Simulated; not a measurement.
## Elastic response of (5,5) carbon nanotube bundle (80 atoms)

Aim: relax (5,5) carbon nanotube bundle (80 atoms), then change its volume and shape to read moduli from the stress.

Method: Kohn-Sham DFT, PBE+D4, PAW (set soft_2), plane waves.

**1. The starting structure**

The cell holds 80 atoms: 80 C. Its edges and angles: a = 10.081 Å, b = 10.081 Å, c = 9.721 Å, α = 90.0°, β = 90.0°, γ = 120.0°. It derives from C (graphene). Graphene sheet (a = 2.46 Å) rolled into a (5,5) tube of diameter 6.78 Å, 4 periods, hexagonal bundle with 3.3 Å between walls; minimised with a classical potential (one cell length free).

**2. Single point at the start**

The forces at the start show how far the geometry lies from a minimum of this functional.

input.yaml reads:

```yaml
crystal:
  lattice:
    - [10.08135, 0.0, 0.0]
    - [-5.04067, 8.7307, 0.0]
    - [0.0, 0.0, 9.72051]
  atoms:
    - { symbol: C, position: [0.37024, 0.08051, 0.13115] }
    - { symbol: C, position: [0.38666, 0.15742, 0.00615] }
    - { symbol: C, position: [0.36773, 0.28642, 0.00615] }
    - { symbol: C, position: [0.33426, 0.33344, 0.13115] }
    - { symbol: C, position: [0.22693, 0.3837, 0.13115] }
    - { symbol: C, position: [0.15677, 0.3837, 0.25615] }
    - { symbol: C, position: [0.99918, 0.33344, 0.00615] }
    - { symbol: C, position: [0.91869, 0.28642, 0.13115] }
    - { symbol: C, position: [0.77076, 0.15742, 0.13115] }
    - { symbol: C, position: [0.71027, 0.08051, 0.25615] }
    - { symbol: C, position: [0.62976, 0.91949, 0.00615] }
    - { symbol: C, position: [0.61334, 0.84258, 0.13115] }
    - { symbol: C, position: [0.63227, 0.71358, 0.13115] }
    - { symbol: C, position: [0.66574, 0.66656, 0.25615] }
    - { symbol: C, position: [0.77307, 0.6163, 0.25615] }
    - { symbol: C, position: [0.84323, 0.6163, 0.13115] }
    - { symbol: C, position: [0.00082, 0.66656, 0.13115] }
    - { symbol: C, position: [0.08131, 0.71358, 0.25615] }
    - { symbol: C, position: [0.22924, 0.84258, 0.25615] }
    - { symbol: C, position: [0.28973, 0.91949, 0.13115] }
    - { symbol: C, position: [0.37024, 0.08051, 0.38115] }
    - { symbol: C, position: [0.38666, 0.15742, 0.25615] }
    - { symbol: C, position: [0.36773, 0.28642, 0.25615] }
    - { symbol: C, position: [0.33426, 0.33344, 0.38115] }
    - { symbol: C, position: [0.22693, 0.3837, 0.38115] }
    - { symbol: C, position: [0.15677, 0.3837, 0.50615] }
    - { symbol: C, position: [0.99918, 0.33344, 0.25615] }
    - { symbol: C, position: [0.91869, 0.28642, 0.38115] }
    - { symbol: C, position: [0.77076, 0.15742, 0.38115] }
    - { symbol: C, position: [0.71027, 0.08051, 0.50615] }
    - { symbol: C, position: [0.62976, 0.91949, 0.25615] }
    - { symbol: C, position: [0.61334, 0.84258, 0.38115] }
    - { symbol: C, position: [0.63227, 0.71358, 0.38115] }
    - { symbol: C, position: [0.66574, 0.66656, 0.50615] }
    - { symbol: C, position: [0.77307, 0.6163, 0.50615] }
    - { symbol: C, position: [0.84323, 0.6163, 0.38115] }
    - { symbol: C, position: [0.00082, 0.66656, 0.38115] }
    - { symbol: C, position: [0.08131, 0.71358, 0.50615] }
    - { symbol: C, position: [0.22924, 0.84258, 0.50615] }
    - { symbol: C, position: [0.28973, 0.91949, 0.38115] }
    - { symbol: C, position: [0.37024, 0.08051, 0.63115] }
    - { symbol: C, position: [0.38666, 0.15742, 0.50615] }
    - { symbol: C, position: [0.36773, 0.28642, 0.50615] }
    - { symbol: C, position: [0.33426, 0.33344, 0.63115] }
    - { symbol: C, position: [0.22693, 0.3837, 0.63115] }
    - { symbol: C, position: [0.15677, 0.3837, 0.75615] }
    - { symbol: C, position: [0.99918, 0.33344, 0.50615] }
    - { symbol: C, position: [0.91869, 0.28642, 0.63115] }
    - { symbol: C, position: [0.77076, 0.15742, 0.63115] }
    - { symbol: C, position: [0.71027, 0.08051, 0.75615] }
    - { symbol: C, position: [0.62976, 0.91949, 0.50615] }
    - { symbol: C, position: [0.61334, 0.84258, 0.63115] }
    - { symbol: C, position: [0.63227, 0.71358, 0.63115] }
    - { symbol: C, position: [0.66574, 0.66656, 0.75615] }
    - { symbol: C, position: [0.77307, 0.6163, 0.75615] }
    - { symbol: C, position: [0.84323, 0.6163, 0.63115] }
    - { symbol: C, position: [0.00082, 0.66656, 0.63115] }
    - { symbol: C, position: [0.08131, 0.71358, 0.75615] }
    - { symbol: C, position: [0.22924, 0.84258, 0.75615] }
    - { symbol: C, position: [0.28973, 0.91949, 0.63115] }
    - { symbol: C, position: [0.37024, 0.08051, 0.88115] }
    - { symbol: C, position: [0.38666, 0.15742, 0.75615] }
    - { symbol: C, position: [0.36773, 0.28642, 0.75615] }
    - { symbol: C, position: [0.33426, 0.33344, 0.88115] }
    - { symbol: C, position: [0.22693, 0.3837, 0.88115] }
    - { symbol: C, position: [0.15677, 0.3837, 0.00615] }
    - { symbol: C, position: [0.99918, 0.33344, 0.75615] }
    - { symbol: C, position: [0.91869, 0.28642, 0.88115] }
    - { symbol: C, position: [0.77076, 0.15742, 0.88115] }
    - { symbol: C, position: [0.71027, 0.08051, 0.00615] }
    - { symbol: C, position: [0.62976, 0.91949, 0.75615] }
    - { symbol: C, position: [0.61334, 0.84258, 0.88115] }
    - { symbol: C, position: [0.63227, 0.71358, 0.88115] }
    - { symbol: C, position: [0.66574, 0.66656, 0.00615] }
    - { symbol: C, position: [0.77307, 0.6163, 0.00615] }
    - { symbol: C, position: [0.84323, 0.6163, 0.88115] }
    - { symbol: C, position: [0.00082, 0.66656, 0.88115] }
    - { symbol: C, position: [0.08131, 0.71358, 0.00615] }
    - { symbol: C, position: [0.22924, 0.84258, 0.00615] }
    - { symbol: C, position: [0.28973, 0.91949, 0.88115] }
kpoints:
  mp_grid: { grid: [2, 2, 2] }
hamiltonian:
  xc: pbe
  dispersion: d4
scf:
  occupations: { method: gaussian, width: 0.025 }
output:
  forces: true
```

The run is started by

```sh
dft run input.yaml --threads 4 --pin off --max-ram 8192MiB --backend cpu --events-out ev --progress --plain --runs-dir out
```

Numbers of over 12 decimals in the logs are rounded to 6 here.

What it wrote:

```text
[...]
Pseudopotentials: kind: paw
Pseudopotential: C, paw, valence charge 4, recommended cutoff 420 eV (normal), C.paw
[... 5 lines on functional and potentials left out ...]
Crystal: 80 atoms, lattice volume = 855.572 Å³
Basis set: ecut = 420 eV, 16749 PW (Γ), exchange–correlation on 144×144×144 points (8 copies of the dense FFT grid, shifted against one another)
Bands: 240, of which v1, the nominal top of the filled ones, is band 160 counted from 1 (159 counted from 0)
Symmetry: 32 space group operations
Space group: Cmcm (ITA 63), of the structure as read, at distance tolerance 9.5e-5 Å
k-points: 6 of 8
[... 3 lines on functional and potentials left out ...]
Initial density: superposition of atomic densities (neutral atoms: chi_scale 0, normalization atom), corrected by the library's trained network
Initial wavefunctions: pseudopotential atomic-orbital guess
[...]
SCF iter   1: F=—  HF=-20071.940258 eV  |F-HF|=—  |Δ(HF+E_count)|=         —  Δρ=4.88e-3  dr2=1.58e-1  ethr=1.77e-3  ⟨swp⟩=7.2  Hψ=6536  notcnv=0  defer=312
preconditioner: auto → Resta (q_TF=auto, 2.316 Å⁻¹)  ε∞=3.2  [insulator: Δε(μ)=1.190 eV  Ē_g=15.310 eV  σ=0.025 eV  W_gap=1.00  n_scr=198 (ndim 8)  ℏωp=22.7 eV  f_vac=0.207  D(μ)=0.00/eV (n_scr^D=0)  ε∞_Penn≈3.2  vacuum switching on, ρ_ref=1.7e-2 e/Å³]
SCF iter   2: F=—  HF=-20071.983789 eV  |F-HF|=—  |Δ(HF+E_count)|=   4.35e-2  Δρ=2.45e-3  dr2=3.47e-2  ethr=4.92e-5  ⟨swp⟩=2.3  Hψ=2474  notcnv=0  defer=438
SCF iter   3: F=—  HF=-20072.006419 eV  |F-HF|=—  |Δ(HF+E_count)|=   2.26e-2  Δρ=6.78e-4  dr2=5.45e-3  ethr=1.08e-5  ⟨swp⟩=2.0  Hψ=1613  notcnv=0  defer=114
automatic band count: iteration 3 solves 186 bands in place of 240: the levels show a gap, and the empty bands left out lie too high to hold charge; the band table lists the bands solved (type scf.n_extra_bands for more)
SCF iter   4: F=—  HF=-20072.007804 eV  |F-HF|=—  |Δ(HF+E_count)|=   1.39e-3  Δρ=2.26e-4  dr2=1.01e-3  ethr=1.70e-6  ⟨swp⟩=2.0  Hψ=1726  notcnv=0  defer=114
SCF iter   5: F=—  HF=-20072.007874 eV  |F-HF|=—  |Δ(HF+E_count)|=   7.00e-5  Δρ=9.28e-5  dr2=1.04e-4  ethr=3.16e-7  ⟨swp⟩=2.0  Hψ=1648  notcnv=0  defer=114
SCF iter   6: F=—  HF=-20072.007954 eV  |F-HF|=—  |Δ(HF+E_count)|=   7.97e-5  Δρ=3.15e-5  dr2=1.10e-5  ethr=3.25e-8  ⟨swp⟩=2.0  Hψ=1702  notcnv=0  defer=114
SCF iter   7: F=—  HF=-20072.007866 eV  |F-HF|=—  |Δ(HF+E_count)|=   8.74e-5  Δρ=6.98e-6  dr2=5.26e-7  ethr=3.45e-9  ⟨swp⟩=2.0  Hψ=1883  notcnv=0  defer=114
SCF iter   8: F=—  HF=-20072.007867 eV  |F-HF|=—  |Δ(HF+E_count)|=   2.33e-7  Δρ=3.27e-6  dr2=1.06e-7  ethr=3.13e-11  ⟨swp⟩=4.7  Hψ=4047  notcnv=0
SCF iter   9: F=-20072.007867 eV  HF=-20072.007867 eV  |F-HF|=2.04e-9  |Δ(HF+E_count)|=   1.22e-8  Δρ=5.79e-7  dr2=2.33e-9  ethr=3.13e-11  ⟨swp⟩=4.0  Hψ=3565  notcnv=0
SCF 1 converged in 9 iterations: F = -20072.007867 eV  dr2 = 2.33e-9
[...]
SCF converged after 9 iterations
Free energy (F): -20072.007867 eV
Harris-Foulkes:  -20072.007867 eV  (|F-HF|=2.04e-9)
Internal energy: -20072.007867 eV  (E = F + TS)
E sigma→0 (E₀):  -20072.007867 eV
Fermi energy:    5.205934 eV
--- Per-component energies (eV) ---
[...]
Σ components = -20072.007867   (vs F -20072.007867, Δ=0.00e0)
--- Forces (eV/Å), atoms counted from 1 ---
  atom   1  C      0.32878232     0.01387507     0.00000000
  atom   2  C      0.22539300     0.14804883     0.00000000
  atom   3  C      0.27765325     0.17404926     0.00000000
  atom   4  C      0.09886658     0.33835676    -0.00000000
[...]
atom  80  C      0.32878232    -0.01387526    -0.00000000
  max |Σ_I F_I| component: 2.24e-16 eV/Å
```

Elapsed: 20 s, on 4 threads of Arm Neoverse V1, shared host; peak memory 4.3 GiB; 80 s of CPU time.

The r.m.s. force at the start is 0.18 eV/Å.

**3. Cell and atoms relaxed**

Cell and atoms are freed together, to release stress as well as forces.

input.yaml reads:

```yaml
crystal:
  lattice:
    - [10.08135, 0.0, 0.0]
    - [-5.04067, 8.7307, 0.0]
    - [0.0, 0.0, 9.72051]
  atoms:
    [... the 80 atom lines of step 2 ...]
kpoints:
  mp_grid: { grid: [2, 2, 2] }
hamiltonian:
  xc: pbe
  dispersion: d4
scf:
  occupations: { method: gaussian, width: 0.025 }
output:
  forces: true
relax:
  f_tol: 0.05
  max_steps: 150
  cell: {}
```

What it wrote:

```text
[...]
Crystal: 80 atoms, lattice volume = 855.572 Å³
Basis set: ecut = 420 eV, 16749 PW (Γ), exchange–correlation on 144×144×144 points (8 copies of the dense FFT grid, shifted against one another)
Bands: 240, of which v1, the nominal top of the filled ones, is band 160 counted from 1 (159 counted from 0)
Symmetry: 32 space group operations
[...]
k-points: 6 of 8
[...]
SCF iter   1: F=—  HF=-20071.940258 eV  |F-HF|=—  |Δ(HF+E_count)|=         —  Δρ=4.88e-3  dr2=1.58e-1  ethr=1.77e-3  ⟨swp⟩=7.2  Hψ=6536  notcnv=0  defer=312
[...]
SCF iter   8: F=—  HF=-20072.007867 eV  |F-HF|=—  |Δ(HF+E_count)|=   2.38e-7  Δρ=3.28e-6  dr2=1.07e-7  ethr=3.13e-11  ⟨swp⟩=4.8  Hψ=4378  notcnv=0
SCF iter   9: F=-20072.007867 eV  HF=-20072.007867 eV  |F-HF|=2.06e-9  |Δ(HF+E_count)|=   1.17e-8  Δρ=5.78e-7  dr2=2.34e-9  ethr=3.13e-11  ⟨swp⟩=4.0  Hψ=3849  notcnv=0
SCF 1 converged in 9 iterations: F = -20072.007867 eV  dr2 = 2.34e-9
[...]
relax step   1: F+E_penalty+E_count = -20072.00786655 eV  Δ(F+E_penalty+E_count) = +0.000e0 eV  max|allowed force component| = 3.384e-1 eV/Å  Δτ_max = 0.0000 Å  P = +9.130 GPa  Ω = 855.572 Å³  (9 SCF iters, dr2 threshold 1.00e-7 eV, accepted)
[...]
relax step   2: F+E_penalty+E_count = -20072.88315935 eV  Δ(F+E_penalty+E_count) = -8.753e-1 eV  max|allowed force component| = 1.110e-1 eV/Å  Δτ_max = 0.1536 Å  P = +3.898 GPa  Ω = 807.356 Å³  energy of the carried Pulay correction = +1.377e-1 eV  (8 SCF iters, dr2 threshold 8.00e-6 eV, accepted)
[...]
relax step   3: F+E_penalty+E_count = -20073.08780444 eV  Δ(F+E_penalty+E_count) = -2.046e-1 eV  max|allowed force component| = 8.316e-2 eV/Å  Δτ_max = 0.0643 Å  P = +2.102 GPa  Ω = 839.431 Å³  energy of the carried Pulay correction = +4.524e-2 eV  (7 SCF iters, dr2 threshold 8.00e-6 eV, accepted)
[...]
relax step   4: F+E_penalty+E_count = -20073.10955049 eV  Δ(F+E_penalty+E_count) = -2.175e-2 eV  max|allowed force component| = 5.069e-2 eV/Å  Δτ_max = 0.0203 Å  P = -0.064 GPa  Ω = 851.519 Å³  energy of the carried Pulay correction = +1.128e-2 eV  (7 SCF iters, dr2 threshold 8.00e-6 eV, accepted)
[...]
relax step   5: F+E_penalty+E_count = -20073.11332651 eV  Δ(F+E_penalty+E_count) = -3.776e-3 eV  max|allowed force component| = 4.463e-3 eV/Å  Δτ_max = 0.0054 Å  P = +0.002 GPa  Ω = 851.392 Å³  energy of the carried Pulay correction = +1.163e-2 eV  (6 SCF iters, dr2 threshold 2.76e-7 eV, accepted)
relax step   6: F+E_penalty+E_count = -20073.10674563 eV  Δ(F+E_penalty+E_count) = +6.581e-3 eV  max|allowed force component| = 2.674e-3 eV/Å  Δτ_max = 0.0000 Å  P = -0.008 GPa  Ω = 851.392 Å³  stress off target by 8.82e-2 GPa  SCF on the basis re-selected at this cell (its energy is not comparable with the rows above)  (6 SCF iters)
[...]
relax step   7: F+E_penalty+E_count = -20073.10993849 eV  Δ(F+E_penalty+E_count) = -3.193e-3 eV  max|allowed force component| = 2.183e-3 eV/Å  Δτ_max = 0.0039 Å  P = +0.001 GPa  Ω = 850.551 Å³  energy of the carried Pulay correction = +2.433e-3 eV  (7 SCF iters, dr2 threshold 1.95e-8 eV, accepted)
[...]
relax step   8: F+E_penalty+E_count = -20073.10783747 eV  Δ(F+E_penalty+E_count) = +2.101e-3 eV  max|allowed force component| = 2.022e-3 eV/Å  Δτ_max = 0.0000 Å  P = -0.002 GPa  Ω = 850.551 Å³  stress off target by 1.63e-2 GPa  SCF on the basis re-selected at this cell (its energy is not comparable with the rows above)  (4 SCF iters)
[...]
SCF converged after 4 iterations
Free energy (F): -20073.107837 eV
[...]
Internal energy: -20073.107837 eV  (E = F + TS)
E sigma→0 (E₀):  -20073.107837 eV
Fermi energy:    5.241692 eV
[...]
Σ components = -20073.107837   (vs F -20073.107837, Δ=0.00e0)
--- Forces (eV/Å), atoms counted from 1 ---
  atom   1  C      0.00073348    -0.00194389     0.00000000
  atom   2  C     -0.00008295    -0.00004620    -0.00000000
  atom   3  C     -0.00067423     0.00040666     0.00000000
  atom   4  C      0.00202152    -0.00044652    -0.00000000
[...]
atom  80  C      0.00073348     0.00194389    -0.00000000
  max |Σ_I F_I| component: 4.99e-18 eV/Å
--- Stress (GPa, compression-positive) ---
       -0.016323       0.000000      -0.000000
        0.000000       0.009406       0.000000
       -0.000000       0.000000       0.001522
  P = ⅓ Tr σ = -0.0018 GPa (-0.018 kbar)
--- Relaxed structure (6 steps of the walk, 6 accepted, 2 SCFs on fresh bases) ---
  F+E_penalty+E_count = -20073.10783747 eV   max|allowed force component| = 2.022e-3 eV/Å   (the final SCF, on the basis selected at the relaxed cell)
  cell:  # Å, volume = 850.5508 Å³
    - [9.840705, -2.817845401470714e-6, 0]
    - [-4.920350, 8.779537, 0]
    - [0, 0, 9.844701]
  atoms:
    - { symbol: C, position: [0.377634, 0.081078, 0.13115] }
    - { symbol: C, position: [0.394624, 0.158973, 0.00615] }
    - { symbol: C, position: [0.377527, 0.291478, 0.00615] }
    - { symbol: C, position: [0.343770, 0.340606, 0.13115] }
[...]
- { symbol: C, position: [0.296556, 0.918922, 0.88115] }
```

It took 3.1 min on 4 threads; peak memory 4.3 GiB.

The relaxation converged after 6 steps, with a largest force component of 0.0020 eV/Å.

[end of part 1 of 3]

[Logs are printed without paths, hosts, clocks, repeated set-up lines and the standing remarks that a program may print on its own settings, such as how far it seeks lower states.]

[Hosts, paths, dates, database ids (printed as entryN), source tags and the programs' standing remarks are cut or masked in the printed files.]
